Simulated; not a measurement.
**What other settings do to the phonons of V2CO2 monolayer**

Which inputs matter for the phonons of V2CO2 monolayer, and which break the run?

Calculated with an electronic-structure code; DFT PBEsol, scalar-relativistic, plane waves, PAW.

This is a report of a sequence of runs, with most program output left out.

### Step 1. Set-up

The cell holds 5 atoms: 1 C, 2 V and 2 O. Its edges and angles: a = 2.864 Å, b = 2.864 Å, c = 32.600 Å, α = 90.0°, β = 90.0°, γ = 120.0°. Vacuum lies along c.

### Step 2. Modes at Γ

The cell comes from relaxations at this level that are not shown. The zone centre comes first: it holds the modes that light can see, as far as symmetry allows. No field response is asked, since the mesh shows no gap.

Contents of input.yaml:

```yaml
crystal:
  lattice:
    - [2.8642446253, 0.0, 0.0]
    - [-1.4321223127, 2.4805086082, 0.0]
    - [0.0, 0.0, 32.6]
  atoms:
    - { symbol: C, position: [0.0, 0.0, 0.3067484663] }
    - { symbol: V, position: [0.3333333333, 0.6666666667, 0.3428869841] }
    - { symbol: V, position: [0.6666666667, 0.3333333333, 0.2706099485] }
    - { symbol: O, position: [0.6666666667, 0.3333333333, 0.3739071961] }
    - { symbol: O, position: [0.3333333333, 0.6666666667, 0.2395897365] }
  periodic: [true, true, false]
kpoints:
  mp_grid: { grid: [18, 18, 1] }
hamiltonian:
  xc: pbesol
scf:
  occupations: { method: methfessel_paxton, width: 0.15 }
output:
  eigenvalues: true
phonons:
  method: dfpt
```

The run is started by

```bash
> dft run input.yaml --threads 8 --pin off --max-ram 14336MiB --backend cpu --events-out ev --progress --plain --runs-dir out
```

Wall time 2.1 min (8 threads of Arm Neoverse V1, shared host); peak memory 2.2 GiB.

This run has no spin polarisation, although V can carry a moment.

Numbers from this step:

```yaml
gap_on_the_k_mesh: 0 eV
sum_rule_residual_before_enforcement: 6.22e-5 eV/Å²
point_group: -3m
area_per_atom: 1.421 Å²
highest_optical_mode_at_the_zone_centre_no_lo_to_term: 760.2 cm⁻¹
lowest_optical_zone_centre_mode: 97.25 cm⁻¹
```

Patterns of degenerate modes are one choice out of their space. The modes at Γ (shares of kinetic energy by element, %):

| mode | frequency (cm⁻¹) | symmetry | C % | V % | O % |
| --- | --- | --- | --- | --- | --- |
| 1 | 0.0 | acoustic | 8 | 70 | 22 |
| 2 | 0.0 | acoustic | 8 | 70 | 22 |
| 3 | 0.0 | acoustic | 8 | 70 | 22 |
| 4 | 97.2 | Eg | 0 | 100 | 0 |
| 5 | 97.2 | Eg | 0 | 100 | 0 |
| 6 | 299.1 | A1g | 0 | 75 | 25 |
| 7 | 320.7 | Eg | 0 | 0 | 100 |
| 8 | 320.7 | Eg | 0 | 0 | 100 |
| 9 | 367.7 | Eu | 0 | 25 | 75 |
| 10 | 367.7 | Eu | 0 | 25 | 75 |
| 11 | 596.1 | A1g | 0 | 25 | 75 |
| 12 | 599.4 | A2u | 0 | 24 | 76 |
| 13 | 654.7 | Eu | 92 | 5 | 3 |
| 14 | 654.7 | Eu | 92 | 5 | 3 |
| 15 | 760.2 | A2u | 92 | 7 | 2 |

Displacements in mode 4 (97.2 cm⁻¹), the largest set to 1:
```
C1   0.00  0.00  0.00
V2   0.61  1.00  0.00
V3  -0.61 -1.00  0.00
O4   0.00  0.00  0.00
O5   0.00  0.00  0.00
```

Displacements in mode 8 (320.7 cm⁻¹), the largest set to 1:
```
C1   0.00  0.00  0.00
V2   0.00  0.00  0.00
V3   0.00  0.00  0.00
O4   0.05  1.00  0.00
O5  -0.05 -1.00  0.00
```

Before it was imposed, the acoustic sum rule was missed by 6.2e-5 eV/Å². Small misses are needed for a sound result but don't prove that mesh and cutoff are converged. The lowest optical mode is real, 97.2 cm⁻¹.

### Step 3. The dispersion

Stability and thermal properties need the whole zone. Linear response on a 4×4×1 q mesh gives force constants as far as a supercell of that size would.

input.yaml, as its differences from that of step 2:

```diff
@@ -13,3 +13,3 @@
 kpoints:
-  mp_grid: { grid: [18, 18, 1] }
+  mp_grid: { grid: [20, 20, 1] }
 hamiltonian:
@@ -22 +22,10 @@
   method: dfpt
+  qmesh: [4, 4, 1]
+  temperatures: { t_max: 1000, t_step: 50 }
+  qpath:
+    path:
+      - [0.0, 0.0, 0.0]
+      - [0.5, 0.0, 0.0]
+      - [0.33333333, 0.33333333, 0.0]
+      - [0.0, 0.0, 0.0]
+    npoints: 10
```

Run time: 17 min. Hardware: 8 threads; peak memory 5.1 GiB; 2.2 h of CPU time.

Numbers from this step:

| Property | Result |
| --- | --- |
| sum-rule residual before enforcement | 7.54e-5 eV/Å² |
| lowest frequency on the path | -21.67 cm⁻¹ |
| highest frequency on the path or at a solved wavevector | 765.2 cm⁻¹ |
| lowest optical zone-centre mode | 98.09 cm⁻¹ |
| lowest mode on the q mesh (acoustic modes at Γ apart) | 70.83 cm⁻¹ |

Frequencies (cm⁻¹) solved at each irreducible wavevector; negative means imaginary. Frequencies by wavevector, by row:

```csv
q in reciprocal lattice units,star,mode 1,mode 2,mode 3,mode 4,mode 13,mode 14,mode 15
0 0 0,1,0,0,0,98.1,654.8,654.8,760.2
0 0.25 0,6,90.6,110.8,176.1,205.5,641.6,693.2,755
0 -0.5 0,3,70.8,140.7,193.2,224.7,644.2,720.3,765.2
0.25 0.25 0,6,120.5,148.3,177,213.2,643.6,723.4,738.1
```

Symmetry leaves 4 wavevectors to solve. The lowest mode among them, the acoustic zeros apart, lies at q = (0, -0.5, 0) and is real, 70.8 cm⁻¹. Between them the interpolated path dips to 22i cm⁻¹.

### Step 4. Test: a path without a q mesh

The change under test: a path without a q mesh. Against the base run the input also has a 18×18×1 k mesh and a cap on SCF iterations.

input.yaml, the sections that differ from step 3:

```yaml
kpoints:
  mp_grid: { grid: [18, 18, 1] }
scf:
  occupations: { method: methfessel_paxton, width: 0.15 }
  max_iter: 100
phonons:
  method: dfpt
  qpath: { path: [[0, 0, 0], [0.5, 0, 0]], npoints: 10 }
# crystal, hamiltonian, output: as in step 3
```

The job ended after 0.01 s (8 threads; peak memory 0.09 GiB).

The input was rejected at the start.

The program's message: “Error: invalid value for `phonons.qpath`: set with method: dfpt but no qmesh — the dispersion is interpolated from the force constants that qmesh's solves give; without qmesh the run has at most the z …”

The fault put into the input: a path without a q mesh.

### Step 5. Test: Fermi-Dirac smearing 0.025 eV

The change under test: Fermi-Dirac smearing 0.025 eV. Smearing changes how the states near the Fermi level or the gap screen a displacement. Against the base run the input also has a 2×2×1 q mesh and a 18×18×1 k mesh.

input.yaml, the sections that differ from step 4:

```yaml
scf:
  occupations: { method: fermi_dirac, width: 0.025 }
phonons:
  method: dfpt
  qmesh: [2, 2, 1]
  temperatures: { t_max: 1000, t_step: 50 }
  qpath:
    path:
      - [0.0, 0.0, 0.0]
      - [0.5, 0.0, 0.0]
      - [0.33333333, 0.33333333, 0.0]
      - [0.0, 0.0, 0.0]
    npoints: 10
# crystal, kpoints, hamiltonian, output: as in step 4
```

Run time: 63 s. Hardware: 8 threads; peak memory 1.6 GiB.

The run was cut off at the time limit after its SCF cycle had converged; no result of it is taken.

The program's message: “Warning: render”

### Step 6. Test: a typed displacement of 0.03 Å

The change under test: a typed displacement of 0.03 Å. A short step drowns in force noise and a long one picks up anharmonic terms. Against the base run the input also has finite displacements, to which this key belongs, in place of linear response, in the unit cell and a 18×18×1 k mesh.

input.yaml, the sections that differ from step 5:

```yaml
scf:
  occupations: { method: methfessel_paxton, width: 0.15 }
phonons:
  method: fd
  supercell: [1, 1, 1]
  amplitude: 0.03
# crystal, kpoints, hamiltonian, output: as in step 5
```

Run time: 49 s. Hardware: 8 threads; peak memory 0.98 GiB.

This step gave:

```
sum-rule residual before enforcement                    : 0.03666 eV/Å²
highest optical mode at the zone centre (no LO-TO term) : 760.5 cm⁻¹
lowest optical zone-centre mode                         : 100.2 cm⁻¹
```

Patterns of degenerate modes are one choice out of their space. Modes at Γ, with each element's share of the kinetic energy:

| mode | frequency (cm⁻¹) | symmetry | C % | V % | O % |
| --- | --- | --- | --- | --- | --- |
| 1 | 0.0 | acoustic | 8 | 70 | 22 |
| 2 | 0.0 | acoustic | 8 | 70 | 22 |
| 3 | 0.0 | acoustic | 8 | 70 | 22 |
| 4 | 100.2 | Eg | 0 | 100 | 0 |
| 5 | 100.2 | Eg | 0 | 100 | 0 |
| 6 | 299.3 | A1g | 0 | 75 | 25 |
| 7 | 321.7 | Eg | 0 | 0 | 100 |
| 8 | 321.7 | Eg | 0 | 0 | 100 |
| 9 | 368.4 | Eu | 0 | 25 | 75 |
| 10 | 368.4 | Eu | 0 | 25 | 75 |
| 11 | 596.4 | A1g | 0 | 25 | 75 |
| 12 | 599.8 | A2u | 0 | 24 | 76 |
| 13 | 654.9 | Eu | 92 | 5 | 3 |
| 14 | 654.9 | Eu | 92 | 5 | 3 |
| 15 | 760.5 | A2u | 92 | 7 | 2 |

With finite displacements and a typed displacement of 0.03 Å in place of linear response, the modes at Γ move by up to 2.9 cm⁻¹.

### Step 7. Summary of results

| Property | Result |
| --- | --- |
| highest optical mode at the zone centre (no LO-TO term), base | 760 cm⁻¹ |
| lowest optical zone-centre mode, base | 98.1 cm⁻¹ |
| highest optical mode at the zone centre (no LO-TO term), a typed displacement of 0.03 Å | 761 cm⁻¹ |
| lowest optical zone-centre mode, a typed displacement of 0.03 Å | 100 cm⁻¹ |

**Reading.** With a path without a q mesh the run was refused at the start: a path without a q mesh. With Fermi-Dirac smearing 0.025 eV the run was stopped at its time limit after 63 s, which says nothing on the setting. With finite displacements and a typed displacement of 0.03 Å in place of linear response, the modes at Γ move by up to 2.9 cm⁻¹. With no gap, or one that is small against the smearing, the frequencies hang on the k mesh and the smearing, most of all near Kohn anomalies. The phonon runs are without spin polarisation, although V often carries a moment. In a sheet or slab the interpolated bending branch near Γ is rough, since the rotational sum rule isn't imposed. The starting cell was built on a prototype and not taken from a measurement. These are harmonic frequencies at zero temperature: anharmonic shifts, linewidths and thermal expansion are left out.

[Logs are printed without paths, hosts, clocks, repeated set-up lines and the standing remarks that a program may print on its own settings, such as how far it seeks lower states.]

[Hosts, paths, dates, database ids (printed as entryN), source tags and the programs' standing remarks are cut or masked in the printed files.]
